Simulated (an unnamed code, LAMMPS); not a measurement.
# A ladder of settings on ionic liquid Pyr13+ triflate with water at 450 K (143 atoms), part 3 of 4

One fixed geometry of ionic liquid Pyr13+ triflate with water at 450 K (143 atoms) is solved on a ladder of settings. A setting counts as converged where the r.m.s. difference of forces stays under 1 % of the r.m.s. force.

unnamed code; Kohn-Sham DFT, PBE+D3(BJ), PAW (set soft_2), plane waves.

The cell: 36 C, 4 N, 74 H, 13 O, 4 S and 12 F. The network of contacts between molecules at the start is that of the classical potential that made the cell. The density was typed from a rule of thumb and may lie off the real one at this temperature. Sampling is at Γ alone, for a cell whose shortest periodic width is 11 Å.

So far. Step 7 (Functional RPBE+D3(BJ)): Forces differ from the reference by 82 meV/Å r.m.s., 7.1 % of their size; the pressure by +0.28 GPa and the gap by -0.035 eV. Step 8 (Functional LDA (no dispersion)): Forces differ from the reference by 305 meV/Å r.m.s., 27 % of their size; the pressure by -2.4 GPa and the gap by -0.11 eV.

### 9. Cutoff 500 eV

A higher cutoff tests whether the basis of the reference is converged. It goes from 420 to 500 eV.

This step: Kohn-Sham DFT, PBE+D3(BJ), PAW (set soft_2), plane waves (unnamed code).

File input.yaml:

```yaml
crystal:
  lattice:
    - [11.38923, 0.0, 0.0]
    - [0.0, 11.38923, 0.0]
    - [0.0, 0.0, 11.38923]
  atoms:
    [... the 143 atom lines of step 3 ...]
kpoints:
  mp_grid: { grid: [1, 1, 1] }
hamiltonian:
  xc: pbe
  dispersion: d3bj
scf:
  occupations: { method: fixed }
output:
  forces: true
  stress: true
  populations: intrinsic
  dos:
    method: { smearing: { sigma: 0.15 } }
    de: 0.1
    projected: { site_lists: { C: [C], F: [F], H: [H], "N": ["N"], O: [O] } }
  eigenvalues: true
basis:
  ecutwfc: "500 eV"
```

Command:

```bash
dft run input.yaml --threads 8 --pin off --max-ram 15872MiB --backend cpu --events-out ev --progress --plain --runs-dir out
```

Numbers of over 12 decimals in the logs are rounded to 6 here.

What it wrote:

```text
[...]
Crystal: 143 atoms, lattice volume = 1477.349 Å³
Basis set: ecut = 500 eV, 37529 PW (Γ), exchange–correlation on 180×180×180 points (8 copies of the dense FFT grid, shifted against one another)
Bands: 355, of which v1, the nominal top of the filled ones, is band 212 counted from 1 (211 counted from 0)
Symmetry: 1 space group operations
[...]
k-points: 1
[...]
SCF iter   1: F=—  HF=-32431.084882 eV  |F-HF|=—  |Δ(HF+E_count)|=         —  Δρ=5.25e-3  dr2=5.17e-1  ethr=1.77e-3  ⟨swp⟩=5.0  Hψ=1322  notcnv=0  defer=136
[...]
SCF iter   9: F=—  HF=-32430.938525 eV  |F-HF|=—  |Δ(HF+E_count)|=   4.57e-7  Δρ=6.42e-6  dr2=5.41e-7  ethr=5.33e-10  ⟨swp⟩=2.0  Hψ=432  notcnv=0  defer=137
SCF iter  10: F=-32430.938525 eV  HF=-32430.938525 eV  |F-HF|=4.03e-8  |Δ(HF+E_count)|=   1.47e-7  Δρ=1.75e-6  dr2=5.10e-8  ethr=2.36e-11  ⟨swp⟩=17.0  Hψ=2568  notcnv=0
SCF 1 converged in 10 iterations: F = -32430.938525 eV  dr2 = 5.10e-8
[...]
SCF converged after 10 iterations
Free energy (F): -32430.938525 eV
[...]
Internal energy: -32430.938525 eV  (E = F + TS)
E sigma→0 (E₀):  -32430.938525 eV
Fermi energy:    -0.118186 eV
[...]
Σ components = -32430.938525   (vs F -32430.938525, Δ=0.00e0)
--- Forces (eV/Å), atoms counted from 1 ---
  atom   1  C     -0.73228686    -0.90064873    -0.07997264
  atom   2  C     -0.28155529    -0.41694935    -1.05719257
  atom   3  C     -2.40759119    -2.69782697     1.27393534
  atom   4  N     -0.99894964     1.63796943    -0.63745303
[...]
atom 143  H     -0.29245398     0.39135014     0.97488128
  max |Σ_I F_I| component: 8.46e-5 eV/Å
--- Stress (GPa, compression-positive) ---
        3.914970       0.017025      -0.621040
        0.017025       3.480050       0.456905
       -0.621040       0.456905       3.576964
  P = ⅓ Tr σ = 3.6573 GPa (36.573 kbar)
--- Band table (eV) ---
[...]
--- intrinsic populations: 143 sites ---
  site symbol       q [e]
     0      C      4.5171
     1      C      4.3014
     2      C      4.2475
[...]
142      H      0.6222
  spilling = -0.000000 (of n_electrons = 424.000000)
```

Run time: 4.8 s. Hardware: 8 threads of AMD EPYC 9R45, shared host; peak memory 2.5 GiB.

Forces differ from the reference by 4.5 meV/Å r.m.s., 0.39 % of their size, within a tolerance of 1 %; the energy by -2.9 meV/atom.

### 10. Cutoff 200 eV

A lower cutoff means fewer plane waves; the question is what that does to the forces. It goes from 420 to 200 eV.

Changes to input.yaml since step 9:

```diff
@@ -17,5 +17,5 @@
   stress: true
-  populations: intrinsic
+  populations: true
   dos:
-    method: { smearing: { sigma: 0.15 } }
+    method: { smearing: { sigma: 0.1 } }
     de: 0.1
@@ -24,2 +24,2 @@
 basis:
-  ecutwfc: "500 eV"
+  ecutwfc: "200 eV"
```

What it wrote:

```text
Warning: basis.ecutwfc = 200 eV is below the records' recommended 420 eV, and the density's cutoff is lower with it unless basis.ecutrho_ratio is high enough to keep the records' density cutoff: compare with a run at a higher cutoff
[...]
Crystal: 143 atoms, lattice volume = 1477.349 Å³
Basis set: ecut = 200 eV, 9459 PW (Γ), exchange–correlation on 108×108×108 points (8 copies of the dense FFT grid, shifted against one another)
Bands: 355, of which v1, the nominal top of the filled ones, is band 212 counted from 1 (211 counted from 0)
Symmetry: 1 space group operations
[...]
k-points: 1
[...]
SCF iter   1: F=—  HF=-32143.088243 eV  |F-HF|=—  |Δ(HF+E_count)|=         —  Δρ=1.07e-1  dr2=5.96e1  ethr=1.77e-3  ⟨swp⟩=5.0  Hψ=1294  notcnv=0  defer=140
[...]
SCF iter  11: F=-32120.688467 eV  HF=-32120.688467 eV  |F-HF|=4.17e-9  |Δ(HF+E_count)|=   1.31e-8  Δρ=8.96e-7  dr2=1.03e-8  ethr=2.36e-11  ⟨swp⟩=16.0  Hψ=2205  notcnv=0
SCF 1 converged in 11 iterations: F = -32120.688467 eV  dr2 = 1.03e-8
[...]
SCF converged after 11 iterations
Free energy (F): -32120.688467 eV
[...]
Internal energy: -32120.688467 eV  (E = F + TS)
E sigma→0 (E₀):  -32120.688467 eV
Fermi energy:    -0.022536 eV
[...]
--- Forces (eV/Å), atoms counted from 1 ---
  atom   1  C     -0.54367637    -1.75091823     0.92901734
  atom   2  C     -0.32722253    -0.70744010    -2.53657682
  atom   3  C     -1.74121508    -2.25338994     2.62949346
  atom   4  N     -0.94146756     0.90328149    -0.50796890
  atom   5  C     -1.11258438     0.09981252    -2.08818622
  atom   6  C      0.52337681    -0.96535008     1.58933818
  atom   7  C     -1.52816108     1.68663949     0.26285377
  atom   8  C     -2.52771538    -1.35099168     0.05401951
  atom   9  C     -0.67766703     0.32261803    -3.02042119
  atom  10  H      0.60361662     0.16030049    -0.37974417
  atom  11  H      0.28258750     0.74895849     0.34838575
  atom  12  H     -1.03164119    -0.48835691     0.98497459
  atom  13  H     -0.26357331     0.06825310    -0.97018744
  atom  14  H      1.43596868    -0.08425981     0.06187528
[...]
atom 142  H     -0.36487345    -1.19827338    -1.49840108
  atom 143  H     -0.75401014     0.65207817     1.75802930
  max |Σ_I F_I| component: 9.49e-4 eV/Å
--- Stress (GPa, compression-positive) ---
        6.207693       0.022829      -0.836795
        0.022829       5.904213       0.537553
       -0.836795       0.537553       5.160415
  P = ⅓ Tr σ = 5.7574 GPa (57.574 kbar)
--- Band table (eV) ---
[...]
--- Löwdin populations: 143 sites ---
  site symbol       q [e]
     0      C      4.4539
     1      C      4.2467
     2      C      4.1905
[...]
142      H      0.5930
  spilling = 0.013659 (of n_electrons = 424.000000)
```

It took 1.9 s on 8 threads; peak memory 0.94 GiB.

The program notes that the cutoff lies under the one recommended for these potentials.

Forces differ from the reference by 545 meV/Å r.m.s., 47 % of their size, far over a tolerance of 1 %; the energy by +2167 meV/atom, the pressure by +2.1 GPa and the gap by -0.14 eV. The setting is coarser than the default on purpose.

### 11. Support functions high

The cell is solved in localised support functions. Besides, the program derives a nominal cutoff of 795 eV for this run, against the reference's 420.

This step: Kohn-Sham DFT, PBE+D3(BJ), PAW (set soft_2), localised support functions (high) (unnamed code).

input.yaml, the sections that differ from step 10:

```yaml
scf:
  occupations: { method: fixed }
  eigensolver: { kind: { support_functions: { accuracy: high } } }
  max_iter: 150
output:
  forces: true
  stress: true
  populations: true
  dos:
    method: { smearing: { sigma: 0.08 } }
    de: 0.1
    projected: { site_lists: { C: [C], F: [F], H: [H], "N": ["N"], O: [O] } }
  eigenvalues: true
# crystal, kpoints, hamiltonian: as in step 10
# basis: removed
```

What it wrote:

```text
Warning: scf.eigensolver.kind.support_functions: disabling space-group detection — the functions' gradient is summed over unrotated k-points, so no spatial operation reduces the k-mesh or symmetrises the density; time reversal is kept, so that k and −k are solved as one point where they differ and the mesh holds both, and exact exchange and, on two spinor components, a DFT+U term hold to it where the run has them: [...]
Warning: basis.ecutwfc = 795 eV, auto-derived: no grid that the accuracy of the support functions lays serves the files at the lower one that their records recommend; a deck with other species or settings can derive another value
settings of this run that can trade accuracy for cost: scf.eigensolver.kind.support_functions [...]
[...]
Crystal: 143 atoms, lattice volume = 1477.349 Å³
Basis set: ecut = 795 eV, 75037 PW (Γ), exchange–correlation on 250×250×250 points (8 copies of the dense FFT grid, shifted against one another)
Bands: 255, of which v1, the nominal top of the filled ones, is band 212 counted from 1 (211 counted from 0)
Symmetry: 1 space group operations
k-points: 1
[...]
SCF iter   1: F=—  HF=-32469.277888 eV  |F-HF|=—  |Δ(HF+E_count)|=         —  Δρ=1.21e-1  dr2=2.20e2  ethr=1.00e-1
[...]
SCF iter  18: F=—  HF=-32431.161434 eV  |F-HF|=—  |Δ(HF+E_count)|=   4.58e-4  Δρ=1.51e-6  dr2=5.80e-8  ethr=3.24e-11  κ⁻¹=6.5e-5(r=7)
SCF iter  19: F=-32431.161699 eV  HF=-32431.161699 eV  |F-HF|=8.56e-9  |Δ(HF+E_count)|=   2.66e-4  Δρ=6.61e-7  dr2=1.22e-8  ethr=1.37e-11
SCF 1 converged in 19 iterations: F = -32431.164408 eV  dr2 = 1.22e-8
[...]
output.dos: on the support functions the solved levels are converged up to 6.623 eV from the Fermi level, so that the curves end at 6.125 eV, below the run's highest bands: a larger scf.n_extra_bands or scf.max_iter (beside forces or a stress its default or more) can extend them
SCF converged after 19 iterations
Stability not checked: this state was not tested for a lower state beside it, because the mixer in use, unlike msr1, does not test its closes by its own steps (another_mixer; see scf.mixing.algorithm and scf.lower_state_search)
Free energy (F): -32431.164408 eV
[...]
Internal energy: -32431.164408 eV  (E = F + TS)
E sigma→0 (E₀):  -32431.164408 eV
Fermi energy:    -0.118747 eV
[...]
Σ components = -32431.164408   (vs F -32431.164408, Δ=0.00e0)
--- Forces (eV/Å), atoms counted from 1 ---
  atom   1  C     -0.73272991    -0.90149180    -0.07919290
  atom   2  C     -0.28209934    -0.41721456    -1.05794039
  atom   3  C     -2.40778952    -2.69793127     1.27500523
  atom   4  N     -0.99881130     1.63843857    -0.63742952
[...]
atom 143  H     -0.29842610     0.39420415     0.98382023
  max |Σ_I F_I| component: 6.26e-4 eV/Å
--- Stress (GPa, compression-positive) ---
        3.895884       0.017970      -0.621791
        0.017970       3.460584       0.455510
       -0.621791       0.455510       3.554763
  P = ⅓ Tr σ = 3.6371 GPa (36.371 kbar)
--- Band table (eV) ---
[...]
--- Löwdin populations: 143 sites ---
  site symbol       q [e]
     0      C      4.4539
     1      C      4.2494
     2      C      4.1970
[...]
142      H      0.6137
  spilling = 0.014462 (of n_electrons = 424.000000)
[...]
```

Elapsed: 2.7 min, on 8 threads; peak memory 13 GiB.

The program notes that the band table was not solved further than the SCF left it and it switched symmetry off.

Keys that differ from the reference: support_functions.accuracy = "high" and scf.max_iter = 150.

Forces differ from the reference by 5.9 meV/Å r.m.s., 0.51 % of their size, within a tolerance of 1 %; the energy by -4.5 meV/atom and the pressure by -0.033 GPa. It took 2.7 min and 19 cycles; the reference's time can't be set against it, since the two runs asked for unlike analyses.

### 12. The ladder side by side

Each row is set against the plane-wave reference (Kohn-Sham DFT, PBE+D3(BJ), PAW (set soft_2), plane waves; r.m.s. force component 1.15 eV/Å). Energies are set beside the reference only for runs with its functional, potentials and electron count. The program adds a Pulay correction for the finite basis to its stress, so pressure follows the cutoff otherwise than in a code without one. Times are for 8 threads of AMD EPYC 9R45, shared host. The reference's time includes ELF and grids, which some other runs skip.

```
                           run  Δ force, r.m.s. (meV/Å)  share of r.m.s. force (%)  Δ energy (meV/atom)  Δ pressure (GPa)  Δ gap (eV)  cycles     time  host memory (GiB)
                     reference                        -                          -                    -                 -           -      10    4.3 s                2.0
              spin polarised §                    0.017                     0.0014                    0                 0           0      12    4.8 s                2.3
         JTH PAW set (1500 eV)                     33.1                       2.87                    -           -0.0483      0.0102      13     37 s                 15
      functional PBEsol+D3(BJ)                      152                       13.2                    -            -0.849      0.0725      10    3.9 s                2.0
        functional RPBE+D3(BJ)                     82.3                       7.14                    -             0.281     -0.0355      10      4 s                2.0
functional LDA (no dispersion)                      305                       26.5                    -             -2.43      -0.107      11      4 s                1.8
                 cutoff 500 eV                     4.50                      0.391                -2.90            -0.013      2.0e-4      10    4.8 s                2.5
                 cutoff 200 eV                      545                       47.3                 2167              2.09      -0.136      11    1.9 s               0.94
        support functions high                     5.92                      0.514                -4.48           -0.0332      1.0e-4      19  2.7 min                 13
```

§ No starting moments were typed, so this run doesn't test for magnetism.

### 13. The reference in detail

The comparisons rest on this run, so its electronic structure is set out here.

Neighbours are counted within 1.34 Å (H-C), 1.21 Å (H-O), 1.85 Å (C-C), 1.62 Å (C-F), 1.79 Å (C-N), 2.21 Å (C-S), 1.93 Å (O-S).

Length of the force by element and coordination:

| element | coordination | atoms | mean length of the force (eV/Å) | spread | least | most |
| --- | --- | --- | --- | --- | --- | --- |
| C | all | 36 | 2.31 | 1.05 | 0.613 | 4.95 |
| F | all | 12 | 1.01 | 0.473 | 0.368 | 2.02 |
| H | all | 74 | 1.34 | 0.875 | 0.248 | 4.17 |
| N | all | 4 | 3.01 | 0.916 | 2.02 | 4.43 |
| O | all | 13 | 1.61 | 0.837 | 0.234 | 3.75 |
| O | 1 | 12 | 1.73 | 0.766 | 0.575 | 3.75 |
| O | 2 | 1 | 0.234 | 0 | 0.234 | 0.234 |
| S | all | 4 | 3.15 | 1.61 | 1.54 | 5.72 |

Löwdin charges by element and coordination (they lack the spilled electrons, 0.043 e an atom on average):

```csv
element,coordination,atoms,mean charge (e),spread,least,most
C,all,36,-0.176,0.298,-0.502,0.643
F,all,12,-0.228,0.0256,-0.268,-0.182
H,all,74,0.212,0.0351,0.159,0.386
N,all,4,0.122,0.0132,0.108,0.140
O,all,13,-0.789,0.0132,-0.804,-0.751
O,1,12,-0.792,0.0078,-0.804,-0.776
O,2,1,-0.751,0,-0.751,-0.751
S,all,4,2.32,0.0159,2.30,2.34
```

States in the cell by windows of 1 eV, zero at the Fermi level; the larger projections on atomic orbitals stand beside the total:

```csv
from (eV),to (eV),total,C p,H s,O p,F p,C s
-14,-13,10.6,1.1,2.0,0.0,0.3,5.3
-13,-12,13.4,1.2,2.0,0.1,1.9,4.7
-12,-11,9.4,1.3,2.0,0.0,0.6,3.9
-11,-10,7.5,2.0,1.0,0.2,1.6,1.1
-10,-9,22.1,6.1,3.4,0.3,5.2,3.7
-9,-8,21.2,6.0,3.1,0.1,7.5,2.4
-8,-7,22.6,8.7,3.6,2.8,1.3,1.0
-7,-6,22.8,10.4,4.6,1.6,3.1,0.6
-6,-5,49.8,12.0,5.5,8.6,16.8,0.3
-5,-4,51.0,17.8,7.6,3.8,17.5,0.2
-4,-3,42.2,23.8,9.1,0.6,6.2,0.2
-3,-2,40.5,14.1,8.9,15.3,0.3,0.2
-2,-1,26.1,3.1,1.6,18.2,1.5,0.6
-1,0,9.8,0.2,0.0,9.2,0.1,0.1
0,1,2.5,0.0,0.0,2.5,0.0,0.0
1,4,0.0,0.0,0.0,0.0,0.0,0.0
4,5,2.0,0.2,0.7,0.0,0.0,0.4
```

With fixed occupations the program's Fermi level is the highest filled level; weight inside the gap is the broadening of levels at its edges.

Between -26 and -14 eV lie 64 more states.

Not all projections were asked for or kept, so they needn't add up to the total.

The levels nearest the highest filled one (over half full), pooled over k-points and spins:

| level less the highest filled one (eV) | occupation |
| --- | --- |
| -1.02 | 2 |
| -0.642 | 2 |
| -0.335 | 2 |
| -0.208 | 2 |
| -0.0169 | 2 |
| 0 | 2 |
| 4.69 | 0 |
| 5.15 | 0 |
| 5.22 | 0 |
| 5.26 | 0 |
| 5.38 | 0 |
| 5.43 | 0 |

ELF in the ac plane at fractional y = 0.423, with atoms of N and C and H and S and O and F within 0.2 Å of it. It is the smooth field of the valence electrons, not physical close to the nuclei.

Values in units of 1e-1, 13 rows by 16 columns, each cell a mean:
```
5.7 5.2 1.3 0.9 6.2 7.4 3.8 0.2 0.5 1.2 0.6 0.1 0.5 0.9 0.2 1.9
1.1 0.9 0.8 1.1 0.7 1.0 0.2 0.7 5.3 7.6 6.2 0.9 6.0 7.2 4.6 0.4
0.7 3.6 5.1 4.9 0.6 5.9 6.3 1.2 7.3 6.3 6.8 1.9 5.7 6.9 5.4 0.6
3.2 9.3 8.4 3.4 2.8 7.9 8.8 1.3 2.8 5.9 3.9 7.6 5.5 4.1 1.0 0.1
1.1 4.6 3.9 6.0 8.0 5.5 4.4 0.6 1.5 5.6 5.5 4.8 3.7 2.9 0.7 0.1
0.1 1.0 3.1 6.2 5.0 1.5 1.9 0.3 2.1 6.2 6.2 2.0 0.3 0.7 0.3 0.0
0.5 3.3 6.3 5.4 5.3 5.6 5.0 0.4 0.4 1.4 1.3 2.7 2.9 0.5 0.3 0.0
0.1 0.7 1.9 3.4 5.4 9.3 8.8 1.1 7.2 7.5 1.5 7.1 6.8 6.5 7.9 2.0
0.7 0.9 0.2 2.0 4.2 3.2 1.9 1.4 7.5 7.8 4.2 5.3 5.8 8.6 8.7 1.5
4.6 5.0 1.6 0.2 2.0 3.0 0.7 3.5 7.7 4.3 7.5 5.5 4.7 1.5 1.1 0.8
3.8 4.9 3.5 1.2 5.9 8.2 4.6 1.6 6.0 2.6 3.6 6.0 6.3 8.0 2.9 0.9
3.6 2.4 5.6 7.1 4.5 3.7 1.7 0.1 0.1 0.5 5.1 4.6 6.7 9.1 3.0 0.6
4.3 4.9 3.9 3.7 6.5 6.8 4.2 0.4 0.0 0.1 1.2 1.8 1.1 1.1 0.2 1.6
```
Columns run along a (11.4 Å), rows up along c (11.4 Å). Atoms in or near the plane, at fractional coordinates: N at (0.70, 0.26), C at (0.58, 0.29), C at (0.73, 0.14), H at (0.56, 0.37), H at (0.82, 0.15), H at (0.36, 0.43), S at (0.65, 0.70), O at (0.59, 0.81), C at (0.80, 0.71), F at (0.83, 0.83).

Electrostatic potential energy in the ac plane at fractional y = 0.423, with atoms of N and C and H and S and O and F within 0.2 Å of it. With pseudopotentials it is smooth inside the atoms' cores, unlike the true potential.

Values in eV, 13 rows by 16 columns, each cell a mean:
```
  6   5   5   4  -3  -7   5   6   6   6   6   6   6   6   6   7
  7   6   5   5   5   5   6   6   5  -7   3   6  -2 -16   3   7
  6   4   2   3   4   2   1   6  -2 -39 -17   1 -17 -35  -1   6
  5  -4 -14  -2  -1  -6  -5   5   4 -21 -36 -22 -36 -30   1   5
  5   3  -1 -15 -23  -9   1   5   4 -12 -29 -13 -11  -8   3   5
  5   4  -3 -16  -8   1   4   5   6   3   1   4   4   5   5   5
  5   4 -12 -35  -7  -3   2   5   5   6   6   4   4   5   5   5
  5   5   3   0  -4 -17  -4   4  -2  -7   3   1   0   1   2   5
  6   6   6   4   3   4   4   4 -12 -30  -6 -11 -10  -5  -1   5
  6   6   6   5   4   4   4   3 -15 -35 -25 -42  -8   3   5   6
  1 -10  -5   2  -7 -22   3   4   2   1  -5 -32 -17 -10   4   6
-12 -37 -31  -8 -18  -6   4   5   5   4  -2 -28 -17  -8   4   4
 -1 -16 -10  -4 -24 -23   4   6   5   5   4   3   4   5   6   6
```
Columns run along a (11.4 Å; values clipped at the 3rd and 97th percentile), rows up along c (11.4 Å). Atoms in or near the plane, at fractional coordinates: N at (0.70, 0.26), C at (0.58, 0.29), C at (0.73, 0.14), H at (0.56, 0.37), H at (0.82, 0.15), H at (0.36, 0.43), S at (0.65, 0.70), O at (0.59, 0.81), C at (0.80, 0.71), F at (0.83, 0.83).

Mean Löwdin charges: C -0.18, F -0.23, H +0.21, N +0.12, O -0.79, S +2.32 e (they miss 1.4 % of the electrons, so they add up to more than the cell's charge).

(Continued in part 4 of 4.)

[Logs are printed without paths, hosts, clocks, repeated set-up lines and the standing remarks that a program may print on its own settings, such as how far it seeks lower states.]

[Hosts, paths, dates, database ids (printed as entryN), source tags and the programs' standing remarks are cut or masked in the printed files.]
